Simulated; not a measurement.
# Simulated STM of honeycomb InSb on Pd(111), part 4 of 4

Wanted: filled- and empty-state images of honeycomb InSb on Pd(111).

Plane-wave DFT, PBE-D3(BJ), built-in PAW (the session's first sound run).

So far, work function, upper face (eV): step 2 (relaxing the slab, PBE D3(BJ)) 4.17; step 3 (images and spectra, PBE D3(BJ)) 4.18; step 4 (another functional: hamiltonian.xc = "rpbe") 4.07; step 5 (another functional: hamiltonian.xc = "r2scan") 4.31.

## Step 7: The same run with other settings

Level of this step: plane-wave DFT, PBE-D3(BJ), built-in PAW; Tersoff-Hamann images.

Another changed input: it repeats the earlier run that gave the images with scf.mixing.algorithm to broyden, scf.mixing.beta to 0.05, scf.mixing.ndim to 16 and scf.algorithm to density_mixing; its output block differs too.

Input file input.yaml:

```yaml
crystal:
  lattice:
    - [4.65, 0.0, 0.0]
    - [-2.325, 4.0270181276, 0.0]
    - [0.0, 0.0, 26.7876776414]
  atoms:
    - { symbol: Pd, position: [0.0, 0.0, 0.3173100749] }
    - { symbol: Pd, position: [0.3333333333, 0.6666666667, 0.3173100749] }
    - { symbol: Pd, position: [0.6666666667, 0.3333333333, 0.3173100749] }
    - { symbol: Pd, position: [0.0, 0.33333333, 0.4011505846] }
    - { symbol: Pd, position: [0.33333333, 0.0, 0.4011505846] }
    - { symbol: Pd, position: [0.66666667, 0.66666667, 0.4011505846] }
    - { symbol: Pd, position: [-0.0066625758, 0.6663567468, 0.4872515374] }
    - { symbol: Pd, position: [0.3336432532, 0.3269806773, 0.4872515374] }
    - { symbol: Pd, position: [0.6730193227, 0.0066625758, 0.4872515374] }
    - { symbol: Pd, position: [0.0, 0.0, 0.5786053966] }
    - { symbol: Pd, position: [0.3333333333, 0.6666666667, 0.5671045847] }
    - { symbol: Pd, position: [0.6666666667, 0.3333333333, 0.5820206657] }
    - { symbol: Sb, position: [0.6666666667, 0.3333333333, 0.683373911] }
    - { symbol: In, position: [0.3333333333, 0.6666666667, 0.6625106242] }
kpoints:
  mp_grid: { grid: [18, 18, 1] }
hamiltonian:
  xc: pbe
  dispersion: d3bj
scf:
  occupations: { method: fermi_dirac, width: 0.05 }
  convergence: { dr2_threshold: 1.0e-09 }
  n_extra_bands: 28
  mixing: { algorithm: broyden, beta: 0.05, ndim: 16 }
  algorithm: density_mixing
efield:
  axis: 3
  dipole_correction: true
  ramp_position: 0.97
  ramp_width: 0.06
output:
  band_densities: [{ e_range: [-0.4, 0] }, { e_range: [0, 0.4] }]
  write_potential: true
  write_density: true
  volumetric_format: npy
```

The run is started by

```
dft run input.yaml --threads 4 --pin off --max-ram 12288MiB --backend cpu --events-out ev --progress --plain --runs-dir out
```

Numbers of over 12 decimals in the logs are rounded to 6 here.

Log:

```text
[...]
Crystal: 14 atoms, lattice volume = 501.616 Å³
Basis set: ecut = 420 eV, 9863 PW (Γ)
Bands: 150, of which v1, the nominal top of the filled ones, is band 122 counted from 1 (121 counted from 0)
Symmetry: 3 space group operations
[...]
k-points: 56 of 324 (time reversal used)
[...]
SCF iter   1: F=—  HF=-95761.841883 eV  |F-HF|=—  |Δ(HF+E_count)|=         —  Δρ=1.07e-2  dr2=6.01e0  ethr=1.77e-3  p=0.127 e·Å  D=4.59e-2 V/Å  ΔV_dip=-1.23 eV  dr2_dipole=1.11e0  V_vac-E_F(+/−)=3.75/4.98 eV  ⟨swp⟩=8.6  Hψ=38529  notcnv=0  defer=453
[...]
SCF iter  26: F=-95761.687303 eV  HF=-95761.687303 eV  |F-HF|=5.82e-10  |Δ(HF+E_count)|=  7.86e-10  Δρ=3.75e-7  dr2=6.35e-10  ethr=1.00e-12  p=0.115 e·Å  D=4.13e-2 V/Å  ΔV_dip=-1.11 eV  dr2_dipole=5.41e-14  V_vac-E_F(+/−)=4.18/5.29 eV  ⟨swp⟩=15.1  Hψ=42109  notcnv=0
SCF 1 converged in 26 iterations: F = -95761.687303 eV  dr2 = 6.35e-10
[...]
SCF converged after 26 iterations
Stability not checked: this state was not tested for a lower state beside it, because the mixer in use, unlike msr1, does not test its closes by its own steps (another_mixer; see scf.mixing.algorithm and scf.lower_state_search)
Free energy (F): -95761.687303 eV
[...]
Internal energy: -95761.504391 eV  (E = F + TS)
E sigma→0 (E₀):  -95761.595847 eV
Entropy (-TS):   -0.182912 eV (-13.065 meV/atom)
Fermi energy:    5.560279 eV
Dipole field:    D = 0.041323 V/Å  (p = 0.114551 e·Å, saw-weighted, corrected)
Work function:   Φ+ = 4.1793 eV   Φ− = 5.2863 eV
[...]
--- Band table (eV; the first three rows and the last of 56) ---
  k-point 0: bands = [... 118 lower, 5.1943, 5.2339, 5.2339, 5.3509, 5.3509, 5.4461, 5.4461, 5.9238, ... 24 higher]
  k-point 1: bands = [... 118 lower, 5.1861, 5.2315, 5.2538, 5.3272, 5.3839, 5.4169, 5.4553, 6.2303, ... 24 higher]
  k-point 2: bands = [... 118 lower, 5.1724, 5.2345, 5.3109, 5.3697, 5.4356, 5.5155, 5.5297, 6.7094, ... 24 higher]
  k-point 55: bands = [... 118 lower, 5.1322, 5.1621, 5.1746, 5.1770, 5.2690, 5.4047, 5.4516, 5.5073, ... 24 higher]
--- Band densities, each state counted as filled ---
  window                                       electrons  max residual (eV)  cut levels
  e_range: [-0.4, 0]                           11.141975             3.5e-6           0
  e_range: [0, 0.4]                             5.092593             1.1e-5           0
```

Elapsed: 5.4 min, on 4 threads of Arm Neoverse V2, shared host; peak memory 4.6 GiB; 21 min of CPU time.

Numbers from this step:

```
energy at zero smearing        : -95761.5958 eV
work function, upper face      : 4.179 eV
work function, lower face      : 5.286 eV
dipole along the normal        : 0.1146 e·Å
decay constant at -0.4 V       : 1.150 Å⁻¹
decay constant at +0.4 V       : 1.122 Å⁻¹
step between the vacuum levels : -1.107 eV
```

Tip height over the top atom over a1 and a2. Constant current at the density 8.029e-05 e/Å^3, sample bias -0.4 V.

Ten even steps from '0' (2.52 Å) to '9' (3.31 Å):
```
0113445555443210
1223344444332111
3333333333333333
4433333333344444
5443333334455665
6543333345667776
6543333456788887
6543334567899987
6543345678999987
6433346789999987
5433456899999986
4323457899999875
3123467899998764
1113467888887643
0013456777765431
0013456666654310
```
Columns: a1 from 0 to 0.938; rows upwards: a2 from 0 to 0.938.

Tip height over the top atom over a1 and a2. Constant current at the density 9.661e-05 e/Å^3, sample bias +0.4 V.

Ten even steps from '_' (2.03 Å) to '@' (3.39 Å):
```
__..--==++************++==--..__
::----====++++++++++====----::::
================================
++++==================++++++++++
****++============++******####**
##**++==========++**####%%%%%%##
##**++========++**##%%%%%%%%%%%%
##**++======++**##%%@@@@@@@@@@%%
##**++====++**##%%@@@@@@@@@@@@%%
##**======**##%%@@@@@@@@@@@@@@%%
**++====++**##%%@@@@@@@@@@@@%%##
++==--==++**%%%%@@@@@@@@@@%%%%**
==----==++##%%%%@@@@@@@@%%%%##++
::..::==++##%%%%@@@@@@%%%%##++==
____::==++**##%%%%%%%%##**++==::
____::==++**##########**++==::__
```
Columns: a1 from 0 to 0.938; rows upwards: a2 from 0 to 0.938.

| quantity | this run | earlier run | difference |
| --- | --- | --- | --- |
| work function, upper face (eV) | 4.179 | 4.179 | 1.1e-5 |
| work function, lower face (eV) | 5.286 | 5.286 | -2.8e-5 |
| dipole along the normal (e·Å) | 0.1146 | 0.1146 | -4.1e-6 |
| decay constant at -0.4 V (Å⁻¹) | 1.150 | 1.150 | -3.3e-6 |
| corrugation at -0.4 V, setpoint from 3 Å (Å) | 0.7906 | 0.7906 | 2.0e-7 |
| decay constant at +0.4 V (Å⁻¹) | 1.122 | 1.122 | -5.0e-6 |
| corrugation at +0.4 V, setpoint from 3 Å (Å) | 1.370 | 1.370 | -1.2e-7 |

Nothing in the table moves by 0.01 in its unit (for the dipole 0.5 % and 5e-5 e·Å). The run took 26 SCF cycles against 14.

## Step 8: Summary of results

```
work function                                                          : 4.18 eV
filled states, sample bias -0.05 V, setpoint the mean density at 3 Å   : corrugation 1.2 Å, highest over Sb
filled states, sample bias -0.05 V, setpoint the mean density at 4.5 Å : corrugation 0.51 Å, highest over Sb
filled states, sample bias -0.4 V, setpoint the mean density at 3 Å    : corrugation 0.79 Å, highest over Sb
filled states, sample bias -0.4 V, setpoint the mean density at 4.5 Å  : corrugation 0.35 Å, highest over Sb
filled states, sample bias -1.2 V, setpoint the mean density at 3 Å    : corrugation 0.73 Å, highest over Sb
filled states, sample bias -1.2 V, setpoint the mean density at 4.5 Å  : corrugation 0.32 Å, highest over Sb
empty states, sample bias +0.05 V, setpoint the mean density at 3 Å    : corrugation 1.9 Å, highest over Sb
empty states, sample bias +0.05 V, setpoint the mean density at 4.5 Å  : corrugation 0.82 Å, highest over Sb
empty states, sample bias +0.4 V, setpoint the mean density at 3 Å     : corrugation 1.4 Å, highest over Sb
empty states, sample bias +0.4 V, setpoint the mean density at 4.5 Å   : corrugation 0.54 Å, highest over Sb
empty states, sample bias +1.2 V, setpoint the mean density at 3 Å     : corrugation 1.2 Å, highest over Sb
empty states, sample bias +1.2 V, setpoint the mean density at 4.5 Å   : corrugation 0.45 Å, highest over Sb
```

**Reading.** The bright spots lie over Sb in the filled states and over Sb in the empty states, with corrugations from 0.32 to 1.9 Å. Between 3 and 5 Å the density falls as exp(−2κz) with κ from 1.06 to 1.20 Å⁻¹, so the current drops by a factor of 8.2 to 11 per ångström. Windows of 0.1 eV or less hold few states of the mesh, so their images are sensitive to sampling. The Tersoff-Hamann model takes an s-wave tip and leaves out forces between tip and sample. The metal is strained in the plane to fit the layer, and one registry was run. Spin-orbit coupling is left out, which matters for the bands of elements this heavy.

[Logs are printed without paths, hosts, clocks, repeated set-up lines and the standing remarks that a program may print on its own settings, such as how far it seeks lower states.]

[Hosts, paths, dates, database ids (printed as entryN), source tags and the programs' standing remarks are cut or masked in the printed files.]
